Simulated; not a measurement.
# WS2 monolayer (1T): modes against biaxial strain in the plane of the sheet, part 2 of 2

Wanted: the shifts of the zone-centre modes of WS2 monolayer (1T) with strain.

DFT PBEsol, scalar-relativistic, plane waves, PAW; PAW set soft_1.

So far, highest optical mode at the zone centre (no LO-TO term) (cm⁻¹): step 5 (zone-centre response at rest) 386; step 7 (strain 5 %) 362.

### 8. Relaxation of a member: biaxial strain of -3 % in the plane of the sheet

The cell takes a biaxial strain of -3 % in the plane of the sheet. The cell is held, and the atoms relax in it.

File input.yaml:

```yaml
crystal:
  lattice:
    - [3.0500110795, 0.0, 0.0]
    - [-1.5250055397, 2.6413870767, 0.0]
    - [0.0, 0.0, 29.504]
  atoms:
    - { symbol: W, position: [0.0, 0.0, 0.3389370933] }
    - { symbol: S, position: [0.3333333333, 0.6666666667, 0.3941014406] }
    - { symbol: S, position: [0.6666666667, 0.3333333333, 0.283772746] }
  periodic: [true, true, false]
kpoints:
  mp_grid: { grid: [15, 15, 1] }
hamiltonian:
  xc: pbesol
  pseudopotentials: { kind: paw, paw: { folder: soft_1 }, xc_functional: pbe }
scf:
  occupations: { method: methfessel_paxton, width: 0.2 }
output:
  forces: true
  stress: true
  eigenvalues: true
relax:
  adjacent_minimum: "off"
  f_tol: 0.001
  max_steps: 60
```

Started as:

```
dft run input.yaml --threads 4 --pin off --max-ram 16384MiB --backend cpu --events-out ev --progress --plain --runs-dir out
```

It took 10 s on 4 threads of Arm Neoverse V1, shared host; peak memory 0.56 GiB.

The steps of the relaxation:

| step | energy less that of the first step (eV) | largest force component (eV/Å) |
| --- | --- | --- |
| 1 | 0.0000 | 0.3006 |
| 2 | -0.0046 | 0.0814 |
| 3 | -0.0050 | 0.0012 |
| 4 | -0.0050 | 0.0013 |
| 5 | -0.0050 | 0.0000 |

The run keeps the 12 symmetry operations that it works with, so distortions that break them were not tested.

The atoms that moved most (Å):

| atom | dx | dy | dz | length |
| --- | --- | --- | --- | --- |
| S3 | 0.000 | 0.000 | -0.017 | 0.017 |
| S2 | 0.000 | 0.000 | 0.017 | 0.017 |

Final coordinates:

```
W S
1.0
     3.05001    0.00000    0.00000
    -1.52501    2.64139    0.00000
     0.00000    0.00000   29.50400
W S
1 2
Direct
  0.00000 0.00000 0.33894
  0.33333 0.66667 0.39466
  0.66667 0.33333 0.28321
```

This step gave:

- area per atom: 2.685 Å²

The largest force component left is 0.013 meV/Å.

### 9. Zone-centre modes of the member: biaxial strain of -3 % in the plane of the sheet

The zone-centre modes follow for biaxial strain of -3 % in the plane of the sheet.

input.yaml, the sections that differ from step 8:

```yaml
crystal:
  lattice:
    - [3.0500110795, 0.0, 0.0]
    - [-1.5250055397, 2.6413870767, 0.0]
    - [0.0, 0.0, 29.504]
  atoms:
    - { symbol: W, position: [0.0, 0.0, 0.3389370933] }
    - { symbol: S, position: [0.3333333333, 0.6666666667, 0.3946648562] }
    - { symbol: S, position: [0.6666666667, 0.3333333333, 0.2832093304] }
  periodic: [true, true, false]
output:
  eigenvalues: true
phonons:
  method: dfpt
# kpoints, hamiltonian, scf: as in step 8
# relax: removed
```

Elapsed: 62 s, on 4 threads; peak memory 1.2 GiB; 3.9 min of CPU time.

This step gave:

```
sum-rule residual before enforcement                    : 1.79e-5 eV/Å²
highest optical mode at the zone centre (no LO-TO term) : 390.2 cm⁻¹
lowest optical zone-centre mode                         : 250.2 cm⁻¹
```

Patterns of degenerate modes are one choice out of their space. Modes at Γ, with each element's share of the kinetic energy:

| mode | frequency (cm⁻¹) | symmetry | W % | S % |
| --- | --- | --- | --- | --- |
| 1 | 0.0 | acoustic | 74 | 26 |
| 2 | 0.0 | acoustic | 74 | 26 |
| 3 | 0.0 | acoustic | 74 | 26 |
| 4 | 250.2 | Eu | 26 | 74 |
| 5 | 250.2 | Eu | 26 | 74 |
| 6 | 277.8 | Eg | 0 | 100 |
| 7 | 277.8 | Eg | 0 | 100 |
| 8 | 385.8 | A2u | 26 | 74 |
| 9 | 390.2 | A1g | 0 | 100 |

The lowest optical mode is real, 250 cm⁻¹, and the highest lies at 390.2 cm⁻¹.

### 10. The series together

The members are set side by side, also those not shown above.

Energies are extrapolated to zero smearing, and E0 is that at rest; the cell is clamped and the atoms are relaxed; all runs use 15×15×1 k points and Methfessel-Paxton smearing of 0.2 eV. State of the crystal along the series:

| strain (%) | E - E0 (meV/atom) |
| --- | --- |
| -3 | 15.65 |
| -2 | 6.477 |
| -1 | 1.518 |
| 0 | 0 |
| 1 | 1.366 |
| 2 | 5.895 |
| 3 | 13.78 |
| 4 | 24.94 |
| 5 | 39.37 |

Optical modes are counted from below at rest and tracked from member to member by their patterns, and modes that stay within 0.3 cm⁻¹ of each other stand once; labels, where given, are those at rest; the cell is clamped and the atoms are relaxed; all runs use 15×15×1 k points and Methfessel-Paxton smearing of 0.2 eV. Optical modes along the series:

| strain (%) | optical mode 1 Eu (cm⁻¹) | optical mode 2 Eg (cm⁻¹) | optical mode 3 A1g (cm⁻¹) | optical mode 4 A2u (cm⁻¹) |
| --- | --- | --- | --- | --- |
| -3 | 250.2 | 277.8 | 390.2 | 385.8 |
| -2 | 248.5 | 276.2 | 378.9 | 386.4 |
| -1 | 228.8 | 274.1 | 373.4 | 386.8 |
| 0 | 219 | 272.9 | 368.4 | 386.5 |
| 1 | 227.6 | 273.2 | 369 | 384.6 |
| 2 | 232.2 | 273.8 | 369.8 | 380.6 |
| 3 | 229.2 | 273.8 | 368.4 | 375.2 |
| 4 | 223.3 | 273.4 | 366.5 | 368.9 |
| 5 | 216 | 272.5 | 362.1 | 361.5 |

Value and slope at zero strain of a cubic (a lower polynomial where under five rows exist) through the rows within 2 % of rest. Slopes at rest:

| mode | frequency (cm⁻¹) | shift per percent of strain (cm⁻¹) |
| --- | --- | --- |
| optical mode 1 Eu | 221.6 | 0.53 |
| optical mode 2 Eg | 273.1 | -0.43 |
| optical mode 3 A1g | 369.3 | -2.17 |
| optical mode 4 A2u | 386.5 | -0.94 |

### 11. Results

| Property | Result |
| --- | --- |
| members | 9 |
| highest optical mode at the zone centre (no LO-TO term), at rest | 386.5 cm⁻¹ |
| optical mode 1 Eu, shift per percent | 0.53 cm⁻¹ |
| optical mode 2 Eg, shift per percent | -0.43 cm⁻¹ |
| optical mode 3 A1g, shift per percent | -2.17 cm⁻¹ |
| optical mode 4 A2u, shift per percent | -0.94 cm⁻¹ |

What this shows: Within 2 % of rest several modes bend away from a straight line, so single slopes hold only near rest. These are harmonic frequencies at zero temperature: anharmonic shifts, linewidths and thermal expansion are left out. Spin-orbit coupling is left out, which can matter for the heavy elements here. With no gap, or one that is small against the smearing, the frequencies hang on the k mesh and the smearing, most of all near Kohn anomalies. A semilocal functional can close a gap that the real compound would have, so the metallic treatment may be an artefact of the level. The starting cell was built on a prototype and not taken from a measurement. The PAW files were made for PBE; the program adapts parts of them to the functional of the run, but their partial waves stay those of PBE, an approximation that was not tested in this session. Only the zone centre was solved, so an instability at another wavevector cannot show here.

[Logs are printed without paths, hosts, clocks, repeated set-up lines and the standing remarks that a program may print on its own settings, such as how far it seeks lower states.]

[Hosts, paths, dates, database ids (printed as entryN), source tags and the programs' standing remarks are cut or masked in the printed files.]
